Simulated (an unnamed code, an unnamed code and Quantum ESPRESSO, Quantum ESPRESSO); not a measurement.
# ScPdO2 in the infinite layer structure: trends of the computed U

Aim: see how the computed U of Pd in ScPdO2 in the infinite layer structure follows the conditions that the steps change.

Calculated with the unnamed code and Quantum ESPRESSO 7.5; functionals named at each step; plane waves, U on orthogonalised atomic orbitals unless named otherwise, collinear spin, no spin–orbit coupling.

## (1) Set-up

Symmetry: P4/mmm, No. 123, tetragonal system. Conventional cell: a = 4.049 Å, b = 4.049 Å, c = 2.910 Å, α = 90.00°, β = 90.00°, γ = 90.00°. Nearest to Sc lie 8 O at 2.49 Å. Pd has 4 O at 2.02 Å nearest. Nearest to O lie 2 Pd at 2.02 Å and 4 Sc at 2.49 Å. infinite layer prototype, lattice guessed from radii. Farther neighbours and most contacts between anions are not listed.

As a file:

```cif
data_structure
_symmetry_space_group_name_H-M 'P4/mmm'
_symmetry_Int_Tables_number 123
_cell_length_a 4.0492
_cell_length_b 4.0492
_cell_length_c 2.9102
_cell_angle_alpha 90.000
_cell_angle_beta 90.000
_cell_angle_gamma 90.000
_cell_volume 47.71
loop_
_atom_site_label
_atom_site_type_symbol
_atom_site_symmetry_multiplicity
_atom_site_Wyckoff_symbol
_atom_site_fract_x
_atom_site_fract_y
_atom_site_fract_z
_atom_site_occupancy
Sc1 Sc 1 d 0.50000 0.50000 0.50000 1
Pd1 Pd 1 a 0.00000 0.00000 0.00000 1
O1 O 2 f 0.50000 0.00000 0.00000 1
```

This cell was built for the study (infinite layer prototype, lattice guessed from radii), not taken from an experiment; the compound need not form in this structure.

The parent cell was relaxed beforehand in the unnamed code under PBE with U = 1.8 eV on Pd d, ortho-atomic projectors, from parallel moments.

## (2) The magnetic state

The response depends on the magnetic state, so a state is chosen first, with a typed U.

One start converged, under PBE with U = 1.9 eV on Pd d, ortho-atomic projectors, Quantum ESPRESSO with GBRV potentials.

The input, pw.in:

```
&control
  calculation = 'scf'
  prefix = 'pw'
  outdir = './tmp/'
  pseudo_dir = './pseudo/'
  verbosity = 'low'
/
&system
  ibrav = 0
  nat = 4
  ntyp = 3
  ecutwfc = 45
  ecutrho = 360
  nbnd = 29
  occupations = 'smearing'
  smearing = 'fd'
  degauss = 0.00367493
  nspin = 2
  starting_magnetization(1) = 0.0625
/
&electrons
  conv_thr = 1.0e-08
  electron_maxstep = 120
  mixing_beta = 0.3
  mixing_mode = 'plain'
/
ATOMIC_SPECIES
  Pd 106.4200 Pd.upf
  Sc 44.9559 Sc.upf
  O 15.9990 O.upf
CELL_PARAMETERS angstrom
  4.04918124 0.00000000 0.00000000
  0.00000000 4.04918124 0.00000000
  0.00000000 0.00000000 2.91018207
ATOMIC_POSITIONS crystal
  Pd 0.00000000 0.00000000 0.00000000
  Sc 0.50000000 0.50000000 0.50000000
  O 0.50000000 0.00000000 0.00000000
  O 0.00000000 0.50000000 0.00000000
K_POINTS automatic
  6 6 8 0 0 0
HUBBARD {ortho-atomic}
U Pd-4d 1.9
```

The run is started by

```console
$ OMP_NUM_THREADS=1 mpirun -n 8 pw.x -nk 8 -in pw.in > pw.out
```

Output:

```text
Program PWSCF v.7.5 starts
[...]
unit-cell volume          =     321.9965 (a.u.)^3
     number of atoms/cell      =            4
[...]
number of electrons       =        39.00
     number of Kohn-Sham states=           29
     kinetic-energy cutoff     =      45.0000  Ry
     charge density cutoff     =     360.0000  Ry
     scf convergence threshold =      1.0E-08
[...]
Exchange-correlation= SLA  PW   PBE  PBE
[...]
Hubbard projectors: ortho-atomic
     Hubbard parameters of DFT+U (Dudarev formulation) in eV:
[...]
atomic species   magnetization
[...]
16 Sym. Ops., with inversion, found
[...]
number of k points=    50  Fermi-Dirac smearing, width (Ry)=  0.0037
[...]
Number of occupied Hubbard levels =    9.5000
     Atomic wfc used for Hubbard projectors are orthogonalized
[...]
iteration #  1     ecut=    45.00 Ry     beta= 0.30
[...]
Number of occupied Hubbard levels =    7.5738
[...]
total energy              =    -357.07597686 Ry
     estimated scf accuracy    <       2.50842266 Ry
     total magnetization       =     0.36 Bohr mag/cell
     absolute magnetization    =     0.55 Bohr mag/cell
     iteration #  2     ecut=    45.00 Ry     beta= 0.30
[...]
total energy              =    -357.63290937 Ry
     estimated scf accuracy    <       0.69629211 Ry
[...]
atom   3 (R=0.206)  charge=  5.5131  magn=  0.0099
     atom   4 (R=0.206)  charge=  5.5131  magn=  0.0099
     End of self-consistent calculation
     =================== HUBBARD OCCUPATIONS ===================
     ------------------------ ATOM    1 ------------------------
     Tr[ns(  1)] (up, down, total) =   4.46769  4.39649  8.86418
     Atomic magnetic moment for atom   1 =   0.07119
     SPIN  1
     eigenvalues:
       0.642  0.896  0.976  0.977  0.977
     eigenvectors (columns):
       0.000 -1.000  0.000 -0.000  0.000
       0.000 -0.000 -0.000  0.280 -0.960
[...]
occupation matrix ns (before diag.):
[...]
SPIN  2
     eigenvalues:
[...]
eigenvectors (columns):
[...]
occupation matrix ns (before diag.):
[...]
0.000  0.000  0.000  0.572 -0.000
       0.000  0.000  0.000 -0.000  0.976
     Number of occupied Hubbard levels =    8.8642
     Number of k-points >= 100: set verbosity='high' to print the bands.
     the Fermi energy is    14.0576 ev
!    total energy              =    -357.71497897 Ry
     estimated scf accuracy    <          5.2E-10 Ry
     smearing contrib. (-TS)   =      -0.00097793 Ry
     internal energy E=F+TS    =    -357.71400104 Ry
     The total energy is F=E-TS. E is the sum of the following terms:
     one-electron contribution =    -101.40320052 Ry
     hartree contribution      =      75.68115429 Ry
     xc contribution           =     -59.39560936 Ry
     ewald contribution        =    -272.65217082 Ry
     Hubbard energy            =       0.05582537 Ry
     total magnetization       =     0.09 Bohr mag/cell
     absolute magnetization    =     0.10 Bohr mag/cell
     convergence has been achieved in  17 iterations
=------------------------------------------------------------------------------=
   JOB DONE.
=------------------------------------------------------------------------------=
```

Run time: 17 s. Hardware: 8 MPI ranks of Arm Neoverse V2, shared host; peak memory 0.78 GiB; 2.3 min of CPU time.

Spin moment in the sphere by atom:

```tsv
atom	spin moment in the sphere (μB)
Sc1	-0.0024
Pd2	0.0670
O3	0.0099
O4	0.0099
```

## (3) Reference state for the response (PBE, q = 0 alone, QE, GBRV)

The response needs a tightly converged ground state with the Hubbard machinery on and a vanishing or chosen U.

The potential files are GBRV's for PBE; pw.x takes the functional from them. The tables below number the atoms in the order of the source structure, while pw.in lists the atoms with a U first.

pw.in: that of step 2 with these lines changed.

```diff
@@ -13,3 +13,4 @@
   ecutrho = 360
-  nbnd = 29
+  nbnd = 28
+  force_symmorphic = .true.
   occupations = 'smearing'
@@ -17,7 +18,5 @@
   degauss = 0.00367493
-  nspin = 2
-  starting_magnetization(1) = 0.0625
 /
 &electrons
-  conv_thr = 1.0e-08
+  conv_thr = 1.0e-11
   electron_maxstep = 120
@@ -40,4 +39,4 @@
 K_POINTS automatic
-  6 6 8 0 0 0
+  4 4 6 0 0 0
 HUBBARD {ortho-atomic}
-U Pd-4d 1.9
+U Pd-4d 1e-08
```

Output:

```text
[banner, memory and clock lines left out]
Program PWSCF v.7.5 starts
[...]
unit-cell volume          =     321.9965 (a.u.)^3
     number of atoms/cell      =            4
[...]
number of electrons       =        39.00
     number of Kohn-Sham states=           28
     kinetic-energy cutoff     =      45.0000  Ry
     charge density cutoff     =     360.0000  Ry
     scf convergence threshold =      1.0E-11
[...]
Exchange-correlation= SLA  PW   PBE  PBE
[...]
Hubbard projectors: ortho-atomic
     Hubbard parameters of DFT+U (Dudarev formulation) in eV:
[...]
16 Sym. Ops., with inversion, found
[...]
number of k points=    24  Fermi-Dirac smearing, width (Ry)=  0.0037
[...]
Number of occupied Hubbard levels =    9.5000
     Atomic wfc used for Hubbard projectors are orthogonalized
[...]
iteration #  1     ecut=    45.00 Ry     beta= 0.30
[...]
Number of occupied Hubbard levels =    6.9835
[...]
total energy              =    -356.64623926 Ry
     estimated scf accuracy    <       3.64879463 Ry
     iteration #  2     ecut=    45.00 Ry     beta= 0.30
[...]
total energy              =    -357.72660443 Ry
     estimated scf accuracy    <       1.35053772 Ry
     iteration #  3     ecut=    45.00 Ry     beta= 0.30
[...]
total energy              =    -357.71362840 Ry
     estimated scf accuracy    <       0.20576443 Ry
[...]
k = 0.0000-0.5000-0.6957 (  1640 PWs)   bands (ev):
[...]
k = 0.2500 0.2500 0.2319 (  1648 PWs)   bands (ev):
[...]
k = 0.2500 0.2500 0.4638 (  1642 PWs)   bands (ev):
[...]
k = 0.2500 0.2500-0.6957 (  1642 PWs)   bands (ev):
[...]
k = 0.2500-0.5000 0.0000 (  1646 PWs)   bands (ev):
[...]
k = 0.2500-0.5000 0.2319 (  1634 PWs)   bands (ev):
[...]
k = 0.2500-0.5000 0.4638 (  1642 PWs)   bands (ev):
[...]
k = 0.2500-0.5000-0.6957 (  1648 PWs)   bands (ev):
[...]
k =-0.5000-0.5000 0.0000 (  1640 PWs)   bands (ev):
[...]
k =-0.5000-0.5000 0.2319 (  1660 PWs)   bands (ev):
[...]
k =-0.5000-0.5000 0.4638 (  1640 PWs)   bands (ev):
[...]
17.3834  20.3404  21.0534  23.4068
          k =-0.5000-0.5000-0.6957 (  1648 PWs)   bands (ev):
[...]
-4.7828   6.4673   6.5252   7.0262   7.5276   7.5276  10.9140  12.6945
    12.6945  13.1725  13.6595  14.3514  14.9279  14.9279  15.7440  16.4151
    17.3911  19.4037  21.5891  24.1718
     the Fermi energy is    14.0993 ev
!    total energy              =    -357.77671625 Ry
     estimated scf accuracy    <          2.6E-12 Ry
     smearing contrib. (-TS)   =      -0.00095633 Ry
     internal energy E=F+TS    =    -357.77575992 Ry
     The total energy is F=E-TS. E is the sum of the following terms:
     one-electron contribution =    -101.23814587 Ry
     hartree contribution      =      75.47640220 Ry
     xc contribution           =     -59.36184543 Ry
     ewald contribution        =    -272.65217082 Ry
     Hubbard energy            =       0.00000000 Ry
     convergence has been achieved in  18 iterations
```

Elapsed: 5.7 s, on 8 MPI ranks; peak memory 0.64 GiB.

Read from the output:

| Property | Result |
| --- | --- |
| final state | non-magnetic |

## (4) PBE, q = 0 alone, QE, GBRV

The cheapest recipe shifts the site in the one cell. hp.x does this by perturbation theory on a saved ground state with a vanishing U.

The input, hp.in:

```
&inputhp
  prefix = 'pw'
  outdir = './tmp/'
  nq1 = 1, nq2 = 1, nq3 = 1
  conv_thr_chi = 1.0e-06
  iverbosity = 2
/
```

The run is started by

```console
$ OMP_NUM_THREADS=1 mpirun -n 8 hp.x -nk 8 -in hp.in > hp.out
```

Output:

```text
[banner, memory and clock lines left out]
Program HP v.7.5 starts
[...]
Calculation of Hubbard parameters using the HP code based on DFPT
[...]
Exchange-correlation= PBE
[...]
unit-cell volume          =      321.9965 (a.u.)^3
     number of atoms/cell      =             4
[...]
Input Hubbard parameters (in eV):
[...]
The grid of q-points ( 1, 1, 1)  (  1 q-points ) :
[...]
Calculation for q #   1 = (   0.0000000   0.0000000   0.0000000 )
[...]
G cutoff =  533.9185  (  37261 G-vectors)     FFT grid: ( 48, 48, 36)
     G cutoff =  266.9592  (  13131 G-vectors)  smooth grid: ( 36, 36, 24)
[...]
Atomic wfc used for the projector on the Hubbard manifold are orthogonalized
[...]
atom #  1   q point #   1   iter #   1
[...]
chi:   1  -0.3669945803
[...]
atom #  1   q point #   1   iter #   2
[...]
chi:   1   0.2976352764   residue:    0.6646298568
[...]
atom #  1   q point #   1   iter #   3
[...]
chi:   1  -0.1081503490   residue:    0.4057856254
[...]
atom #  1   q point #   1   iter #   4
[...]
chi:   1  -0.1088674486   residue:    0.0007170997
[...]
atom #  1   q point #   1   iter #   5
[...]
chi:   1  -0.1073475887   residue:    0.0015198599
[...]
atom #  1   q point #   1   iter #   6
[...]
chi:   1  -0.1063051460   residue:    0.0010424427
[...]
chi:   1  -0.1062271940   residue:    0.0000779521
[...]
chi:   1  -0.1063380123   residue:    0.0001108183
[...]
chi:   1  -0.1062917564   residue:    0.0000462558
[...]
atom #  1   q point #   1   iter #  10
[...]
chi:   1  -0.1063134607   residue:    0.0000217043
[...]
atom #  1   q point #   1   iter #  11
[...]
chi:   1  -0.1063059914   residue:    0.0000074694
[...]
atom #  1   q point #   1   iter #  12
[...]
chi:   1  -0.1063062471   residue:    0.0000002557
[...]
CONVERGENCE HAS BEEN REACHED
[...]
q #   1 =  0.000000000   0.000000000   0.000000000
     Post-processing calculation of Hubbard parameters ...
[...]
```

Elapsed: 16 s, on 8 MPI ranks; peak memory 0.68 GiB; 2.1 min of CPU time.

The response of each shell:

```tsv
site	electrons	χ₀ (1/eV)	χ (1/eV)	U (eV)
Pd (site 1 of hp.x)	8.815	-0.3670	-0.1063	6.68
```

For Pd the on-site elements alone give 1/χ₀ − 1/χ = 6.68 eV, and the program reports 6.68 eV from the full matrices.

Hubbard_parameters.dat:

```text
=-------------------------------------------------------------------------------=

                                 Hubbard U parameters:

       site n.  type  label  spin  new_type  new_label  manifold  Hubbard U (eV)
         1        1   Pd       1      1         Pd         4d       6.6819

  =-------------------------------------------------------------------------------=

          chi0 matrix :
   -0.366995

          chi matrix :
   -0.106306

        chi0^{-1} matrix :
   -2.724836

        chi^{-1} matrix :
   -9.406785

         Hubbard matrix :
    6.681949
```

U on Pd is 6.68 eV. All images of the site are shifted together here, so the value is not converged.

Spin is switched off in this run, so a non-magnetic state is imposed, not found.

## (5) SCF at the computed U (PBE+U (6.68 eV, computed), QE, GBRV)

A last run at the computed value shows what it does to the state.

pw.in: that of step 3 with these lines changed.

```diff
@@ -14,3 +14,2 @@
   nbnd = 28
-  force_symmorphic = .true.
   occupations = 'smearing'
@@ -20,3 +19,3 @@
 &electrons
-  conv_thr = 1.0e-11
+  conv_thr = 1.0e-08
   electron_maxstep = 120
@@ -41,2 +40,2 @@
 HUBBARD {ortho-atomic}
-U Pd-4d 1e-08
+U Pd-4d 6.68
```

The run is started by

```console
$ OMP_NUM_THREADS=1 mpirun -n 8 pw.x -nk 8 -in pw.in > pw.out
```

Output:

```text
[banner, memory and clock lines left out]
Program PWSCF v.7.5 starts
[...]
unit-cell volume          =     321.9965 (a.u.)^3
     number of atoms/cell      =            4
[...]
number of electrons       =        39.00
     number of Kohn-Sham states=           28
     kinetic-energy cutoff     =      45.0000  Ry
     charge density cutoff     =     360.0000  Ry
     scf convergence threshold =      1.0E-08
[...]
estimated scf accuracy    <          5.1E-10 Ry
     smearing contrib. (-TS)   =      -0.00123464 Ry
     internal energy E=F+TS    =    -357.58471317 Ry
     The total energy is F=E-TS. E is the sum of the following terms:
     one-electron contribution =    -101.76496789 Ry
     hartree contribution      =      76.11075954 Ry
     xc contribution           =     -59.45053280 Ry
     ewald contribution        =    -272.65217082 Ry
     Hubbard energy            =       0.17219879 Ry
     convergence has been achieved in  13 iterations
[key lines of the parts left out:]
!    total energy              =    -357.58594781 Ry
the Fermi energy is    13.9619 ev
```

It took 4.5 s on 8 MPI ranks; peak memory 0.64 GiB.

Numbers from this step:

```yaml
final_state: non-magnetic
```

## (6) Reference state for the response (PBE, q-mesh 2×2×2, QE, GBRV)

The response needs a tightly converged ground state with the Hubbard machinery on and a vanishing or chosen U.

pw.in: that of step 5 with these lines changed.

```diff
@@ -14,2 +14,3 @@
   nbnd = 28
+  force_symmorphic = .true.
   occupations = 'smearing'
@@ -19,3 +20,3 @@
 &electrons
-  conv_thr = 1.0e-08
+  conv_thr = 1.0e-11
   electron_maxstep = 120
@@ -40,2 +41,2 @@
 HUBBARD {ortho-atomic}
-U Pd-4d 6.68
+U Pd-4d 1e-08
```

Output:

```text
[banner, memory and clock lines left out]
Program PWSCF v.7.5 starts
[...]
unit-cell volume          =     321.9965 (a.u.)^3
     number of atoms/cell      =            4
[...]
number of electrons       =        39.00
     number of Kohn-Sham states=           28
     kinetic-energy cutoff     =      45.0000  Ry
     charge density cutoff     =     360.0000  Ry
     scf convergence threshold =      1.0E-11
[...]
estimated scf accuracy    <          2.6E-12 Ry
     smearing contrib. (-TS)   =      -0.00095633 Ry
     internal energy E=F+TS    =    -357.77575992 Ry
     The total energy is F=E-TS. E is the sum of the following terms:
     one-electron contribution =    -101.23814587 Ry
     hartree contribution      =      75.47640220 Ry
     xc contribution           =     -59.36184543 Ry
     ewald contribution        =    -272.65217082 Ry
     Hubbard energy            =       0.00000000 Ry
     convergence has been achieved in  18 iterations
[key lines of the parts left out:]
!    total energy              =    -357.77671625 Ry
the Fermi energy is    14.0993 ev
```

Run time: 5.7 s. Hardware: 8 MPI ranks; peak memory 0.64 GiB; 45 s of CPU time.

Numbers from this step:

```yaml
final_state: non-magnetic
```

(Part 1 of 3 ends here.)

[Logs and program files are shortened in this print: banners, set-up blocks, solver, clock and traceback lines can be left out without a mark of their own.]

[Logs are printed without paths, hosts, clocks, repeated set-up lines and the standing remarks that a program may print on its own settings, such as how far it seeks lower states.]

[Hosts, paths, dates, database ids (printed as entryN), source tags and the programs' standing remarks are cut or masked in the printed files.]

[Where a cell is said to come from a database of computed structures, the database is the Materials Project.]
